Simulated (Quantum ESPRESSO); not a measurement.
# antimonene, layer by layer, part 2 of 7

Wanted: polarisability and band edges of antimonene, layer by layer.

Quantum ESPRESSO 7.5; plane-wave DFT, PBE, GBRV ultrasoft pseudopotentials.

So far. Step 2 (Relaxing cell and ions, 1 layer):  The last row is no step: it is a fresh SCF in the final cell with a new plane-wave basis, +1 meV from the row before.

## 3. Self-consistent run, 1 layer: no field

The zero-field run is the reference. tefield and dipfield are on already, so that all runs share k-points and boundary.

Level of this step: plane-wave DFT, PBE, GBRV ultrasoft pseudopotentials (Quantum ESPRESSO 7.5).

The input, n1.f0.in:

```
&control
  prefix = 'n1.f0'
  outdir = './out'
  pseudo_dir = './pseudo'
  calculation = 'scf'
  tprnfor = .true.
  tefield = .true.
  dipfield = .true.
/
&system
  ibrav = 0
  nat = 2
  ntyp = 1
  ecutwfc = 40
  ecutrho = 200
  occupations = 'smearing'
  smearing = 'fd'
  degauss = 0.004
  edir = 3
  emaxpos = 0.97
  eopreg = 0.04
  eamp = 0.0
  nbnd = 19
/
&electrons
  conv_thr = 1e-09
  mixing_beta = 0.4
  electron_maxstep = 120
  mixing_mode = 'plain'
/
ATOMIC_SPECIES
  Sb  121.7600  sb_pbe_v1.4.uspp.F.UPF
CELL_PARAMETERS angstrom
  4.07442035000000 0.00000000000000 0.00000000000000
  -2.03721017500000 3.52855152900000 0.00000000000000
  0.00000000000000 0.00000000000000 18.65000000000000
ATOMIC_POSITIONS crystal
  Sb  0.666666666700 0.333333333300 0.455827906200
  Sb  0.333333333300 0.666666666700 0.544172093800
K_POINTS automatic
  6 6 1 0 0 0
```

Launch:

```bash
OMP_NUM_THREADS=1 mpirun -n 4 pw.x -nk 2 -in n1.f0.in > n1.f0.out
```

What it wrote:

```text
[banner, memory and clock lines left out]
Program PWSCF v.7.5 starts
[citation notice left out]

[...]
bravais-lattice index     =            0
     lattice parameter (alat)  =       7.6995  a.u.
     unit-cell volume          =    1809.4131 (a.u.)^3
     number of atoms/cell      =            2
     number of atomic types    =            1
     number of electrons       =        30.00
     number of Kohn-Sham states=           19
     kinetic-energy cutoff     =      40.0000  Ry
     charge density cutoff     =     200.0000  Ry
     scf convergence threshold =      1.0E-09
     mixing beta               =       0.4000
     number of iterations used =            8  plain     mixing
     Exchange-correlation=  SLA  PW   PBX  PBC
                           (   1   4   3   4   0   0   0)

[...]
PseudoPot. # 1 for Sb read from file:
     ./pseudo/sb_pbe_v1.4.uspp.F.UPF
     Pseudo is Ultrasoft + core correction, Zval = 15.0
     Generated by new atomic code, or converted to UPF format
     Using radial grid of  891 points,  6 beta functions with:
                l(1) =   0
                l(2) =   0
                l(3) =   1
                l(4) =   1
                l(5) =   2
                l(6) =   2
     Q(r) pseudized with  8 coefficients,  rinner =    1.350   1.350   1.350
                                                       1.350   1.350

     atomic species   valence    mass     pseudopotential
     Sb               15.00   121.76000     Sb( 1.00)

     No symmetry found

[...]
number of k points=    20  Fermi-Dirac smearing, width (Ry)=  0.0040
[...]
Dense  grid:    86445 G-vectors     FFT dimensions: (  36,  36, 160)

     Smooth grid:    61821 G-vectors     FFT dimensions: (  32,  32, 144)

     Initial potential from superposition of free atoms

     starting charge      28.0000, renormalised to      30.0000

     negative rho (up, down):  6.459E-04 0.000E+00

     Adding external electric field

     Computed dipole along edir(3) :
        Dipole                0.0000 Ry au,          0.0000 Debye
        Dipole field          0.0000 Ry au,

        Potential amp.       -0.0000 Ry
        Total length         33.8337 bohr

     Starting wfcs are   18 randomized atomic wfcs +    1 random wfcs

     per-process dynamical memory:    38.4 Mb

     Self-consistent Calculation

     iteration #  1     ecut=    40.00 Ry     beta= 0.40
     Davidson diagonalization with overlap
     ethr =  1.00E-02,  avg # of iterations =  8.2

     negative rho (up, down):  5.559E-05 0.000E+00

     Adding external electric field

     Computed dipole along edir(3) :
        Dipole                0.0028 Ry au,          0.0071 Debye
        Dipole field          0.0000 Ry au,

        Potential amp.       -0.0013 Ry
        Total length         33.8337 bohr

     total energy              =    -369.58258655 Ry
     estimated scf accuracy    <       2.26093046 Ry

     iteration #  2     ecut=    40.00 Ry     beta= 0.40
[...]
negative rho (up, down):  2.327E-05 0.000E+00

[...]
Dipole               -0.0029 Ry au,         -0.0073 Debye
[...]
total energy              =    -369.86833236 Ry
     estimated scf accuracy    <       0.12196267 Ry

     iteration #  3     ecut=    40.00 Ry     beta= 0.40
[...]
negative rho (up, down):  1.185E-04 0.000E+00

[...]
Dipole                0.0108 Ry au,          0.0276 Debye
[...]
total energy              =    -369.88878262 Ry
     estimated scf accuracy    <       0.00728488 Ry

     iteration #  4     ecut=    40.00 Ry     beta= 0.40
[...]
negative rho (up, down):  2.004E-04 0.000E+00

[...]
Dipole               -0.0405 Ry au,         -0.1031 Debye
[...]
total energy              =    -369.88891584 Ry
     estimated scf accuracy    <       0.00151893 Ry

     iteration #  5     ecut=    40.00 Ry     beta= 0.40
[...]
negative rho (up, down):  2.595E-04 0.000E+00

[...]
Dipole                0.0007 Ry au,          0.0018 Debye
[...]
total energy              =    -369.88865701 Ry
     estimated scf accuracy    <       0.00469548 Ry

     iteration #  6     ecut=    40.00 Ry     beta= 0.40
[...]
negative rho (up, down):  2.690E-04 0.000E+00

[...]
Dipole                0.0000 Ry au,          0.0001 Debye
[...]
total energy              =    -369.88910527 Ry
     estimated scf accuracy    <       0.00001340 Ry

     iteration #  7     ecut=    40.00 Ry     beta= 0.40
[...]
negative rho (up, down):  2.812E-04 0.000E+00

[...]
Dipole               -0.0002 Ry au,         -0.0004 Debye
[...]
total energy              =    -369.88910846 Ry
     estimated scf accuracy    <       0.00000199 Ry

     iteration #  8     ecut=    40.00 Ry     beta= 0.40
[...]
negative rho (up, down):  2.888E-04 0.000E+00

[...]
Dipole               -0.0000 Ry au,         -0.0001 Debye
[...]
total energy              =    -369.88910864 Ry
     estimated scf accuracy    <       0.00000014 Ry

     iteration #  9     ecut=    40.00 Ry     beta= 0.40
[...]
negative rho (up, down):  2.937E-04 0.000E+00

[...]
Dipole                0.0000 Ry au,          0.0000 Debye
[...]
total energy              =    -369.88910869 Ry
     estimated scf accuracy    <       0.00000001 Ry

     iteration # 10     ecut=    40.00 Ry     beta= 0.40
[...]
negative rho (up, down):  2.969E-04 0.000E+00

[...]
Dipole                0.0000 Ry au,          0.0000 Debye
[...]
total energy              =    -369.88910870 Ry
     estimated scf accuracy    <          1.3E-09 Ry

     iteration # 11     ecut=    40.00 Ry     beta= 0.40
[...]
negative rho (up, down):  3.018E-04 0.000E+00

[...]
Dipole               -0.0000 Ry au,         -0.0001 Debye
[...]
End of self-consistent calculation

          k = 0.0000 0.0000 0.0000 (  7709 PWs)   bands (ev):

   -30.1523 -30.1523 -30.0763 -30.0763 -30.0373 -29.9664 -29.9664 -29.9324
   -29.8836 -29.8836 -12.9519  -7.9354  -2.2577  -1.4832  -1.4832   0.1655
     1.3094   1.3094   2.6837

          k = 0.0000 0.1925 0.0000 (  7731 PWs)   bands (ev):

   -30.1503 -30.1378 -30.0748 -30.0674 -30.0326 -29.9726 -29.9674 -29.9360
   -29.9004 -29.8845 -12.6494  -7.9338  -3.3435  -2.1471  -2.0529   0.2710
     1.7943   1.8328   3.0186

[...]
the Fermi energy is    -0.9140 ev

!    total energy              =    -369.88910873 Ry
     estimated scf accuracy    <          9.6E-11 Ry
     smearing contrib. (-TS)   =      -0.00000031 Ry
     internal energy E=F+TS    =    -369.88910842 Ry

     The total energy is F=E-TS. E is the sum of the following terms:
     one-electron contribution =   -1045.14752528 Ry
     hartree contribution      =     527.24548971 Ry
     xc contribution           =     -88.03390994 Ry
     ewald contribution        =     236.04683709 Ry
     electric field correction =       0.00000000 Ry

     convergence has been achieved in  11 iterations

     negative rho (up, down):  3.018E-04 0.000E+00

     Forces acting on atoms (cartesian axes, Ry/au):

     atom    1 type  1   force =    -0.00000045    0.00000092   -0.00126100
     atom    2 type  1   force =     0.00000045   -0.00000092    0.00126100

     Total force =     0.001783     Total SCF correction =     0.000074

[...]
```

The job ended after 12 s (4 MPI ranks of Arm Neoverse V2, shared host; peak memory 0.33 GiB; 49 s of CPU time).

Numbers from this step:

- free energy: -5032.5977 eV
- Fermi energy: -0.914 eV
- dipole along the normal: -2.08e-5 e·Å
- valence top, on the run's zero: -1.483 eV
- conduction bottom, on the run's zero: -0.2842 eV
- gap by band count: 1.199 eV

The run needed 11 iterations to bring the estimated error under 1e-09 Ry; the largest force on any atom, held or free, is 0.03 eV/Å.

## 4. Potential by pp.x, 1 layer

plot_num = 11 writes the bare and Hartree potential. It leaves out exchange and correlation, which fade slowly, so it flattens close to the surface.

The input, n1.f0.pot.in:

```
&inputpp
  prefix = 'n1.f0'
  outdir = './out'
  filplot = 'n1.f0.pot.dat'
  plot_num = 11
/
```

Launch:

```bash
OMP_NUM_THREADS=1 mpirun -n 4 pp.x -in n1.f0.pot.in > n1.f0.pot.out
```

What it wrote:

```text
[banner, memory and clock lines left out]
Program POST-PROC v.7.5 starts

          URL

     ./out/n1.f0.save/

     IMPORTANT: XC functional enforced from input :
     Exchange-correlation= PBE
                           (   1   4   3   4   0   0   0)
     Any further DFT definition will be discarded
     Please, verify this is what you really want

     negative rho (up, down):  3.018E-04 0.000E+00

     Adding external electric field

     Computed dipole along edir(3) :
        Dipole               -0.0000 Ry au,         -0.0001 Debye
        Dipole field         -0.0000 Ry au,

        Potential amp.        0.0000 Ry
        Total length         33.8337 bohr

     Calling punch_plot, plot_num =  11

     Adding external electric field

     Computed dipole along edir(3) :
        Dipole               -0.0000 Ry au,         -0.0001 Debye
        Dipole field         -0.0000 Ry au,

        Potential amp.        0.0000 Ry
        Total length         33.8337 bohr

     Writing data to file  n1.f0.pot.dat
     Message from routine chdens:
     namelist plot not found or invalid, exiting
```

Run time: 0.9 s. Hardware: 4 MPI ranks; peak memory 0.1 GiB; 3.1 s of CPU time.

Read from the output:

| Item | Value |
| --- | --- |
| slope of the potential above | 1.27e-4 eV/Å |
| upper vacuum line continued to the top atoms, over the valence top | 4.712 eV |
| slope of the potential below | -1.03e-4 eV/Å |
| lower vacuum line continued to the bottom atoms, over the valence top | 4.712 eV |
| vacuum level at the upper face over the valence top of the mesh | 4.713 eV |
| vacuum level at the lower face over the valence top of the mesh | 4.712 eV |

Electrostatic potential energy of an electron, with the sawtooth; zero at the highest filled level of the SCF mesh. The potential energy, planar mean by z:

| z (Å) | potential energy, planar mean (eV) |
| --- | --- |
| 0.0 | 4.71 |
| 0.5 | 4.71 |
| 1.0 | 4.71 |
| 1.5 | 4.71 |
| 2.0 | 4.71 |
| 2.5 | 4.71 |
| 3.0 | 4.71 |
| 3.5 | 4.71 |
| 4.0 | 4.71 |
| 4.5 | 4.71 |
| 5.0 | 4.71 |
| 5.5 | 4.69 |
| 6.0 | 4.65 |
| 6.5 | 4.47 |
| 7.0 | 3.83 |
| 7.5 | 1.49 |
| 8.0 | -5.37 |
| 8.5 | -10.1 |
| 9.0 | -7.15 |
| 9.5 | -5.88 |
| 10.0 | -9.86 |
| 10.5 | -7.48 |
| 11.0 | -0.111 |
| 11.5 | 3.41 |
| 12.0 | 4.36 |
| 12.5 | 4.61 |
| 13.0 | 4.69 |
| 13.5 | 4.70 |
| 14.0 | 4.71 |
| 14.5 | 4.71 |
| 15.0 | 4.71 |
| 15.5 | 4.71 |
| 16.0 | 4.71 |
| 16.5 | 4.71 |
| 17.0 | 4.71 |
| 17.5 | 4.71 |
| 18.0 | 4.71 |
| 18.5 | 4.71 |

## 5. Self-consistent run, 1 layer: field 0.1 V/Å

eamp is the field in Hartree atomic units (1 a.u. = 51.42 V/Å). With dipfield on, it is the field in the vacuum beside an isolated sheet. The run starts from the density of the one before.

n1.f1.in, as its differences from the input of step 3:

```diff
@@ -1,3 +1,3 @@
 &control
-  prefix = 'n1.f0'
+  prefix = 'n1.f1'
   outdir = './out'
@@ -21,3 +21,3 @@
   eopreg = 0.04
-  eamp = 0.0
+  eamp = 0.00194469
   nbnd = 19
@@ -29,2 +29,3 @@
   mixing_mode = 'plain'
+  startingpot = 'file'
 /
```

Launch:

```bash
cp -r out/n1.f0.save out/n1.f1.save
OMP_NUM_THREADS=1 mpirun -n 4 pw.x -nk 2 -in n1.f1.in > n1.f1.out
```

What it wrote:

```text
[banner, memory and clock lines left out]
Program PWSCF v.7.5 starts
[...]
number of electrons       =        30.00
     number of Kohn-Sham states=           19
     kinetic-energy cutoff     =      40.0000  Ry
     charge density cutoff     =     200.0000  Ry
[...]
number of k points=    20  Fermi-Dirac smearing, width (Ry)=  0.0040
[...]
Dense  grid:    86445 G-vectors     FFT dimensions: (  36,  36, 160)
[...]
The initial density is read from file :
[...]
negative rho (up, down):  3.018E-04 0.000E+00
[...]
Starting wfcs are   18 randomized atomic wfcs +    1 random wfcs
[...]
negative rho (up, down):  3.005E-04 0.000E+00
[...]
estimated scf accuracy    <       0.00792379 Ry
[...]
negative rho (up, down):  3.005E-04 0.000E+00
[...]
estimated scf accuracy    <       0.05368421 Ry
[...]
negative rho (up, down):  3.005E-04 0.000E+00
[...]
estimated scf accuracy    <       0.00000520 Ry
[...]
negative rho (up, down):  3.009E-04 0.000E+00
[...]
estimated scf accuracy    <       0.00000097 Ry
[...]
negative rho (up, down):  3.010E-04 0.000E+00
[...]
estimated scf accuracy    <       0.00000007 Ry
[...]
negative rho (up, down):  3.012E-04 0.000E+00
[...]
estimated scf accuracy    <       0.00000002 Ry
[...]
negative rho (up, down):  3.012E-04 0.000E+00
[...]
estimated scf accuracy    <          2.3E-09 Ry
[...]
negative rho (up, down):  3.012E-04 0.000E+00
[...]
Computed dipole along edir(3) :
        Dipole                0.0683 Ry au,          0.1736 Debye
        Dipole field          0.0005 Ry au,
        E field amplitude [Ha a.u.]:  1.9447E-03
        Potential amp.        0.0995 Ry
        Total length         33.8337 bohr
[...]
the Fermi energy is    -0.9008 ev
!    total energy              =    -369.88924159 Ry
     estimated scf accuracy    <          2.3E-10 Ry
     smearing contrib. (-TS)   =      -0.00000031 Ry
     internal energy E=F+TS    =    -369.88924128 Ry
[...]
one-electron contribution =   -1045.14556382 Ry
     hartree contribution      =     527.24358473 Ry
     xc contribution           =     -88.03386607 Ry
     ewald contribution        =     236.04683709 Ry
     electric field correction =      -0.00023320 Ry
     convergence has been achieved in   8 iterations
     negative rho (up, down):  3.012E-04 0.000E+00
[...]
Total force =     0.001758     Total SCF correction =     0.000173
[...]
```

It took 8.9 s on 4 MPI ranks; peak memory 0.33 GiB.

This step gave:

* free energy: -5032.5995 eV
* Fermi energy: -0.9008 eV
* dipole along the normal: 0.03614 e·Å
* valence top, on the run's zero: -1.470 eV
* conduction bottom, on the run's zero: -0.2711 eV

[end of part 2 of 7]

[Logs are printed without paths, hosts, clocks, repeated set-up lines and the standing remarks that a program may print on its own settings, such as how far it seeks lower states.]

[Hosts, paths, dates, database ids (printed as entryN), source tags and the programs' standing remarks are cut or masked in the printed files.]

[Maps of the electrostatic potential energy from the unnamed code leave out the sawtooth potential of an applied field or a dipole correction, so their vacuum need not be flat; planar profiles and work functions include it.]
